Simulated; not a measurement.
## GeH/GeH (chair bilayer): band gap by G0W0 on PBEsol

Wanted: the gap of GeH/GeH (chair bilayer) with a many-body correction, and the time that it takes.

Program: an electronic-structure code. Level of theory: PBEsol, then G0W0 on it, plane waves, PAW. Results are calculated unless marked as measured.

## Step 1: The structure

The cell holds 8 atoms: 4 Ge and 4 H. Its edges and angles: a = 3.998 Å, b = 3.998 Å, c = 40.000 Å, α = 90.0°, β = 90.0°, γ = 120.0°. Regions: layer 1 (GeH), 4 atoms (2 Ge and 2 H); layer 2 (GeH), 4 atoms (2 Ge and 2 H). Vacuum lies along c.

The structure was relaxed with PBEsol-D3(BJ). The runs that relaxed it are not among those shown. The Coulomb interaction is cut off across the vacuum.

The logs state that the PAW files were generated under PBE.

## Step 2: The PBEsol band structure

Levels along a band path and on the mesh show where this functional puts the band edges.

This step: DFT, PBEsol, plane waves, PAW; PAW set soft_1.

File input.yaml:

```yaml
crystal:
  lattice:
    - [3.998435107, 0.0, 0.0]
    - [-1.9992175535, 3.462746378, 0.0]
    - [0.0, 0.0, 40.0]
  atoms:
    - { symbol: Ge, position: [0.3333333333, 0.6666666667, 0.4520411675] }
    - { symbol: Ge, position: [0.6666666667, 0.3333333333, 0.4337475179] }
    - { symbol: H, position: [0.3333333333, 0.6666666667, 0.4906471677] }
    - { symbol: H, position: [0.6666666667, 0.3333333333, 0.3950850362] }
    - { symbol: Ge, position: [0.3333333333, 0.6666666667, 0.5662524821] }
    - { symbol: Ge, position: [0.6666666667, 0.3333333333, 0.5479588325] }
    - { symbol: H, position: [0.3333333333, 0.6666666667, 0.6049149638] }
    - { symbol: H, position: [0.6666666667, 0.3333333333, 0.5093528323] }
  periodic: [true, true, false]
kpoints:
  mp_grid: { grid: [6, 6, 1] }
  band_path:
    path:
      - [0, 0, 0]
      - [0.5, 0, 0]
      - [0.3333333333333, 0.3333333333333, 0]
      - [0, 0, 0]
    npoints: 10
hamiltonian:
  xc: pbesol
  pseudopotentials: { kind: paw, paw: { folder: soft_1 }, xc_functional: pbe }
scf:
  occupations: { method: fermi_dirac, width: 0.02 }
  n_extra_bands: 6
output:
  eigenvalues: true
  write_density: true
  write_potential: true
  elf: true
  volumetric_format: npy
```

Started as:

```sh
> dft run input.yaml --threads 4 --pin off --max-ram 17510MiB --backend cpu --events-out ev --progress --plain --runs-dir out
```

Numbers of over 12 decimals in the logs are rounded to 6 here.

Output:

```text
scf.n_extra_bands = 6 over 30 filled bands (N_el = 60.0): the run solves 36 bands
Engine: dft, aarch64-unknown-linux-gnu
Pseudopotentials: kind: paw
Pseudopotential: Ge, paw, valence charge 14, recommended cutoff 420 eV (normal), soft_1/Ge.paw
Pseudopotential: H, paw, valence charge 1, recommended cutoff 420 eV (normal), soft_1/H.paw
Functional definition: PBEsol
  exchange = pbesol_x
  correlation = pbesol_c
Crystal: 8 atoms, lattice volume = 553.823 Å³
Basis set: ecut = 420 eV, 10909 PW (Γ)
Bands: 36, of which v1, the nominal top of the filled ones, is band 30 counted from 1 (29 counted from 0)
Symmetry: 12 space group operations
Space group: P-3m1 (ITA 164), of the structure as read, at distance tolerance 8.2e-5 Å
k-points: 7 of 36
Non-local potential: Ge, projectors of the file, l = 0: 2, l = 1: 2, l = 2: 3, l = 3: 1
Non-local potential: H, projectors of the file, l = 0: 2, l = 1: 1
PAW form: soft (Blöchl's): semilocal exchange-correlation on the pseudo side does not see the compensation charge
PAW frozen core: Ge, regenerated for the run's functional, and the local potential with it (the file was generated under x = pbe(κ = 0.804, μ = 0.219515), c = pbe(β = 0.066725))
PAW one-centre angular grid: Ge, 590 points (default); XC on 64 Gauss nodes
PAW one-centre angular grid: H, 110 points (default); XC on 64 Gauss nodes
Initial density: superposition of atomic densities (neutral atoms: chi_scale 0, normalization atom)
Initial wavefunctions: pseudopotential atomic-orbital guess
Functional: x = pbesol(κ = 0.804, μ = 0.123457), c = pbesol(β = 0.046)
SCF iter   1: F=—  HF=-17076.503234 eV  |F-HF|=—  |Δ(HF+E_count)|=         —  Δρ=2.63e-2  dr2=3.21e0  ethr=3.10e-3  ⟨swp⟩=11.0  Hψ=1323  notcnv=0
preconditioner: auto → Resta (q_TF=auto, 1.884 Å⁻¹)  ε∞=1.6  [insulator: Δε(μ)=1.161 eV  Ē_g=9.237 eV  σ=0.020 eV  W_gap=1.00  n_scr=64 (ndim 8)  ℏωp=7.1 eV  f_vac=0.736  D(μ)=0.00/eV (n_scr^D=0)  ε∞_Penn≈1.6  vacuum switching on, ρ_ref=6.2e-3 e/Å³]
SCF iter   2: F=—  HF=-17075.746285 eV  |F-HF|=—  |Δ(HF+E_count)|=   7.57e-1  Δρ=1.16e-2  dr2=6.57e-1  ethr=3.10e-3  ⟨swp⟩=3.0  Hψ=402  notcnv=0  defer=11
SCF iter   3: F=—  HF=-17075.607174 eV  |F-HF|=—  |Δ(HF+E_count)|=   1.39e-1  Δρ=2.30e-3  dr2=1.55e-1  ethr=1.10e-3  ⟨swp⟩=3.6  Hψ=400  notcnv=0  defer=11
SCF iter   4: F=—  HF=-17075.579942 eV  |F-HF|=—  |Δ(HF+E_count)|=   2.72e-2  Δρ=9.34e-4  dr2=9.46e-3  ethr=2.58e-4  ⟨swp⟩=4.6  Hψ=409  notcnv=0  defer=11
SCF iter   5: F=—  HF=-17075.580485 eV  |F-HF|=—  |Δ(HF+E_count)|=   5.43e-4  Δρ=3.17e-4  dr2=4.28e-4  ethr=1.58e-5  ⟨swp⟩=3.1  Hψ=424  notcnv=0  defer=11
SCF iter   6: F=—  HF=-17075.581059 eV  |F-HF|=—  |Δ(HF+E_count)|=   5.73e-4  Δρ=5.11e-5  dr2=1.51e-5  ethr=7.14e-7  ⟨swp⟩=3.0  Hψ=500  notcnv=0  defer=11
SCF iter   7: F=—  HF=-17075.581095 eV  |F-HF|=—  |Δ(HF+E_count)|=   3.67e-5  Δρ=1.49e-5  dr2=1.33e-6  ethr=2.52e-8  ⟨swp⟩=2.4  Hψ=469  notcnv=0  defer=11
SCF iter   8: F=—  HF=-17075.581097 eV  |F-HF|=—  |Δ(HF+E_count)|=   2.07e-6  Δρ=4.36e-6  dr2=1.02e-7  ethr=2.21e-9  ⟨swp⟩=2.9  Hψ=494  notcnv=0  defer=11
SCF iter   9: F=-17075.581098 eV  HF=-17075.581098 eV  |F-HF|=1.62e-9  |Δ(HF+E_count)|=   3.28e-7  Δρ=1.23e-6  dr2=9.25e-9  ethr=1.67e-10  ⟨swp⟩=15.1  Hψ=1197  notcnv=0
SCF 1 converged in 9 iterations: F = -17075.581098 eV  dr2 = 9.25e-9
  greatest PAW one-centre occupation: 0.998 electrons in one spin orbital (limit 2), on the Ge atom at site 5 (counted from 0), in its partial waves of l = 2
NSCF: frozen V_eff on 31 k-points
WARN: The output density's exchange-correlation potential varies sharply where the density is thin. Do not read a vacuum level from v_tot or v_xc, or from such a field of the output density. On a cell that repeats whose density bears no net charge and no dipole along the vacuum's axis use v_es (v_loc + v_h of the components); under efield.dipole_correction with no amplitude use v_es + v_field, which holds any externa [...]
SCF converged after 9 iterations
Free energy (F): -17075.581098 eV
Harris-Foulkes:  -17075.581098 eV  (|F-HF|=1.62e-9)
Internal energy: -17075.581098 eV  (E = F + TS)
E sigma→0 (E₀):  -17075.581098 eV
Fermi energy:    -4.263639 eV
--- Per-component energies (eV) ---
  E_band       = -1346.298835
  E_kinetic    = 423.028710
  E_local      = -180569.984180  (includes V_loc(G=0)·N_el)
  E_nonlocal   = 884.069104
  E_hartree    = 89698.847739
  E_xc         = -317.310974
  E_vxc        = -303.562640  (∫ρ·V_xc dr)
  E_paw        = -7896.252835  (= ΣΔE_a)
  E_vpaw       = -1177.550695  (= ΣTr[D̂ρ^β])
  E_aug_tail   = -0.003546  (compensation charges beyond the density's cutoff)
  E_ewald      = 80698.353133
  E_core_change = 3.671751  (= ΣΔE_core)
  E_smearing   = -0.000000  (= −TS)
  E_closure    = 0.000000  (closes the sum)
  Σ components = -17075.581098   (vs F -17075.581098, Δ=0.00e0)
--- Band table (eV; the first three rows and the last of 7) ---
  k-point 0: bands = [... 26 lower, -4.9132, -4.9132, -4.8228, -4.8228, -3.7185, -3.4422, -1.0753 (-1.0753°), -0.7330, ... 2 higher]
  k-point 1: bands = [... 26 lower, -6.9195, -6.3598, -5.4642, -5.3655, -2.4459, -2.2617, -1.1372 (-1.1372°), -0.6071 (-0.6071°), ... 2 higher]
  k-point 2: bands = [... 26 lower, -7.4837, -7.2334, -6.2175, -6.1126, -2.9602, -2.6126, -1.1328, -0.5833 (-0.5833°), ... 2 higher]
  k-point 6: bands = [... 26 lower, -8.3676, -8.2257, -7.5710, -7.5710, -1.3532, -0.9189, -0.9189, -0.0070, ... 2 higher]
  ° read free of the cell's end (the report's vacuum.weakly_bound_levels)
```

It took 7.6 s on 4 threads of Arm Neoverse V1, shared host; peak memory 0.93 GiB.

Numbers from this step:

```
filled bands                    : 30
gap                             : 1.104 eV
valence top at                  : Γ
conduction bottom at            : Γ
least direct gap                : 1.104 eV
cell height                     : 40.00 Å
thickness between outer atoms   : 8.393 Å
ionisation potential (top face) : 4.823 eV
electron affinity (top face)    : 3.719 eV
```

Over mesh and path the gap is 1.104 eV, direct, at k = Γ. The program's warnings for this run: xc potential rough in thin density.

Electronic bands along the path, in eV, zero at the top of the highest nominally filled band:

```csv
point,band 27,band 28,band 29,band 30,band 31,band 32,band 33,band 34
Γ,-0.09,-0.09,0.00,0.00,1.10,1.38,3.75,4.09
halfway,-2.58,-2.02,-1.05,-0.95,2.12,2.44,3.73,4.54
M,-3.02,-2.62,-1.69,-1.58,1.78,1.88,3.56,3.89
halfway,-3.18,-2.69,-2.57,-2.52,3.30,3.43,3.94,4.01
K,-3.54,-3.40,-2.75,-2.75,3.47,3.90,3.90,4.82
halfway,-2.61,-2.25,-1.77,-1.61,3.65,3.72,3.73,3.87
Γ,-0.09,-0.09,0.00,0.00,1.10,1.38,3.75,4.09
```

ELF in the ca plane at fractional y = 0.333, with atoms of Ge and H within 0.2 Å of it. It is the smooth field of the valence electrons, not physical close to the nuclei.

Ten even steps from '0' (0.00 × 1e-1) to '9' (9.99 × 1e-1), each cell a mean:
```
00000000000000013678753456653100244345665210
00000000000000148999995333453004897433454200
00000000000000379999996222343017998412244200
00000000000000379999996222343018998412144200
00000000000000158999996323453004998432354200
00000000000000014788864445653100354445665210
00000000000000000122212356653110001246654222
00000000000000000000000245433232000134543334
00000000000000000000000244433232000134443335
00000000000000000011111356643110001246654222
```
Columns run along c (16.0 Å, from fractional 0.21 to 0.61 of the cell), rows up along a (4.0 Å). Atoms in or near the plane, at fractional coordinates: Ge at (0.43, 0.67), H at (0.40, 0.67), Ge at (0.55, 0.67), H at (0.51, 0.67).

Valence density in the ca plane at fractional y = 0.333, with atoms of Ge and H within 0.2 Å of it. It is the smooth field of the valence electrons, not physical close to the nuclei.

Values in e/Å³, 6 rows by 16 columns, each cell a mean:
```
 0  0  0  0  0  0  0  0  0  1  0  0  0  1  0  0
 0  0  0  0  0  0  0  1  7  9  0  0  1 14  1  0
 0  0  0  0  0  0  0  1  4  5  0  0  1  8  1  0
 0  0  0  0  0  0  0  0  0  0  0  0  0  0  0  0
 0  0  0  0  0  0  0  0  0  0  0  0  0  0  0  0
 0  0  0  0  0  0  0  0  0  0  0  0  0  0  0  0
```
Columns run along c (16.0 Å, from fractional 0.21 to 0.61 of the cell), rows up along a (4.0 Å). Atoms in or near the plane, at fractional coordinates: Ge at (0.43, 0.67), H at (0.40, 0.67), Ge at (0.55, 0.67), H at (0.51, 0.67).

## Step 3: One-shot GW

G0W0 replaces the xc potential by a self-energy built once from the orbitals of the start. Levels are corrected in the window of bands that the input names, at points of the mesh.

This step: G0W0 on PBEsol, plane waves, PAW; PAW set soft_1.

input.yaml, the sections that differ from step 2:

```yaml
kpoints:
  mp_grid: { grid: [6, 6, 1] }
scf:
  occupations: { method: fixed }
  convergence: { dr2_threshold: 1.0e-10 }
gw:
  n_empty_bands: 512
  ecut_chi: 55.0
  qp_bands: [v2, c2]
  qp_kpoints: band_edges
  screening: { model: contour_deformation }
# crystal, hamiltonian: as in step 2
# output: removed
```

Output:

```text
[...]
Crystal: 8 atoms, lattice volume = 553.823 Å³
Basis set: ecut = 420 eV, 10909 PW (Γ)
Bands: 38, of which v1, the nominal top of the filled ones, is band 30 counted from 1 (29 counted from 0)
Symmetry: 12 space group operations
[...]
k-points: 7 of 36
[...]
SCF iter   1: F=—  HF=-17076.499438 eV  |F-HF|=—  |Δ(HF+E_count)|=         —  Δρ=2.62e-2  dr2=3.19e0  ethr=3.10e-3  ⟨swp⟩=6.4  Hψ=1028  notcnv=0  defer=38
[...]
SCF iter  11: F=-17075.581098 eV  HF=-17075.581098 eV  |F-HF|=4.51e-10  |Δ(HF+E_count)|=  5.13e-10  Δρ=1.16e-7  dr2=8.87e-11  ethr=1.00e-12  ⟨swp⟩=16.6  Hψ=1823  notcnv=0
SCF 1 converged in 11 iterations: F = -17075.581098 eV  dr2 = 8.87e-11
[...]
NSCF: frozen V_eff on 7 k-points
G₀W₀ screening: q 1/7
[... further progress lines ...]
SCF converged after 11 iterations
Free energy (F): -17075.581098 eV
[...]
Internal energy: -17075.581098 eV  (E = F + TS)
E sigma→0 (E₀):  -17075.581098 eV
Fermi energy:    -4.822879 eV
[...]
--- Band table (eV; the first three rows and the last of 7) ---
  k-point 0: bands = [... 26 lower, -4.9133, -4.9133, -4.8229, -4.8229, -3.7185, -3.4422, -1.0754 (-1.0754°), -0.7330, ... 4 higher]
  k-point 1: bands = [... 26 lower, -6.9195, -6.3598, -5.4642, -5.3655, -2.4459, -2.2617, -1.1372 (-1.1372°), -0.6071 (-0.6071°), ... 4 higher]
  k-point 2: bands = [... 26 lower, -7.4837, -7.2334, -6.2176, -6.1126, -2.9602, -2.6127, -1.1328, -0.5833 (-0.5833°), ... 4 higher]
  k-point 6: bands = [... 26 lower, -8.3676, -8.2257, -7.5710, -7.5710, -1.3531, -0.9190, -0.9190, -0.0070, ... 4 higher]
  ° read free of the cell's end (the report's vacuum.weakly_bound_levels)
--- G₀W₀: contour deformation, 6 samples at zero and on the imaginary axis and 2 off it, 36 q-points, 512 empty bands' worth ---
  eigenvalues of the whole cell's RPA ε∞ on this k-mesh (on a slab, of 1 + 4πα/V) = 1.1787, 5.7832, 5.7832; static W/v taken at q = 0 is 0.378223
  bands read: the sum over 542 bands ends inside a degenerate multiplet in 1 slot, whose members it reads at an even weight; the widest, k=0: bands 542 to 543 (counted from 1) at 1/2 each
  gw.qp_kpoints: band_edges: 4 of 7 stored k-points solved, in 1 pass; an edge of the gap read off the rows below is read off those points alone
    valence top: of the k-points left out ik 4 came nearest to being solved in a further pass, in band 30 (counted from 1, as in the quasiparticle table): it holds the edge there only if its correction is more favourable than any solved in that band by at least 1.611 eV; those differ by 0.105 eV
    conduction bottom: of the k-points left out ik 5 came nearest to being solved in a further pass, in band 31 (counted from 1, as in the quasiparticle table): it holds the edge there only if its correction is more favourable than any solved in that band by at least 1.912 eV; those differ by 0.266 eV
    ik  band        ε_KS         Σx   Σc(E_QP)       V_xc       Z   E_QP_lin       E_QP  E_QP is
     0    29     -4.8229   -15.5125     1.0505   -14.2101  0.7185    -5.0787    -5.0747  root
     0    30     -4.8229   -15.5125     1.0505   -14.2101  0.7185    -5.0787    -5.0747  root
     0    31     -3.7185   -10.8758    -3.1236   -14.7375  0.7276    -2.9270    -2.9805  root
     0    32     -3.4422   -10.0760    -3.0885   -13.7772  0.7224    -2.7957    -2.8295  root
     1    29     -5.4642   -15.1804     1.2318   -13.6497  0.7122    -5.7690    -5.7631  root
     1    30     -5.3655   -15.2847     1.2038   -13.7934  0.7138    -5.6581    -5.6529  root
     1    31     -2.4459    -8.7974    -3.4293   -12.8006  0.7217    -1.8460    -1.8721  root
     1    32     -2.2617    -9.0036    -3.4634   -13.0643  0.7189    -1.6324    -1.6644  root
     2    29     -6.2176   -15.1222     1.5454   -13.2272  0.7041    -6.5757    -6.5672  root
     2    30     -6.1126   -15.2327     1.5173   -13.3763  0.7063    -6.4596    -6.4518  root
     2    31     -2.9602    -7.7723    -3.3673   -11.6238  0.7288    -2.4592    -2.4760  root
     2    32     -2.6127    -8.1918    -3.4758   -12.1834  0.7204    -2.0730    -2.0969  root
     3    29     -6.5095   -15.1286     1.6732   -13.0884  0.7017    -6.8865    -6.8764  root
     3    30     -6.4030   -15.2391     1.6441   -13.2379  0.7035    -6.7690    -6.7601  root
     3    31     -3.0403    -7.8978    -3.3458   -11.7155  0.7276    -2.5524    -2.5686  root
     3    32     -2.9389    -8.0696    -3.4149   -11.9886  0.7247    -2.4152    -2.4348  root
```

The job ended after 5.3 min (4 threads; peak memory 4.4 GiB; 21 min of CPU time).

Numbers from this step:

- bands summed: 542
- plane waves in the screening matrix: 559
- q-points in the mesh: 36
- G0W0 gap over the corrected points: 2.094 eV
- k of the valence top: 0, 0, 0
- k of the conduction bottom: 0, 0, 0
- starting gap on the mesh: 1.104 eV
- Z at the valence top: 0.7185
- Z at the conduction bottom: 0.7276
- least direct G0W0 gap over the corrected points: 2.094 eV

Over 4 of 7 irreducible mesh points the G0W0 gap is 2.094 eV, direct, at k = Γ. The PBEsol gap of this run on the mesh is 1.104 eV. The two states that bound the G0W0 gap lie that far apart at the start, so the correction of the gap is 2.094 − 1.104 = +0.990 eV.

Labels follow the order of the start: v1 is the top filled band, c1 the lowest empty one; levels that stay degenerate share a row, the window can cut a multiplet, doubted levels are not marked in this list, bands outside the window were not corrected, and the list may be a part of the corrected levels. Levels before and after the correction, in eV, zero at the valence-band top of each column:

```csv
,conduction bottom,valence top
Kohn-Sham,1.10,0.00
G0W0,2.09,0.00
```

```csv
,level,occupation,energy (eV)
Kohn-Sham,Γ v2-v1,2,0.000
Kohn-Sham,Γ c1,0,1.104
Kohn-Sham,Γ c2,0,1.381
G0W0,Γ v2-v1,2,0.000
G0W0,Γ c1,0,2.094
G0W0,Γ c2,0,2.245
```

The parts of the quasiparticle energy for the two states that bound the G0W0 gap, in eV on the run's own scale (QP = start + Σx + Σc − Vxc, with Σc at the quasiparticle energy):

```csv
edge,k,band,start,Σx,Σc,Vxc,Z,QP
valence top,Γ,29,−4.823,−15.512,1.050,−14.210,0.719,−5.075
conduction bottom,Γ,31,−3.719,−10.876,−3.124,−14.738,0.728,−2.981
```

(Continued in part 2 of 2.)

[Paths, hosts, dates, memory and timing lines, banners, echoed tables and standing remarks are left out of the program output.]

[Logs are printed without paths, hosts, clocks, repeated set-up lines and the standing remarks that a program may print on its own settings, such as how far it seeks lower states.]

[Runs of the session that timed out or met a known fault of the program may be left out.]

[Cells called generated may have been cut or substituted from an entry of the Crystallography Open Database or the Materials Project.]

[Hosts, paths, dates, database ids (printed as entryN), source tags and the programs' standing remarks are cut or masked in the printed files.]
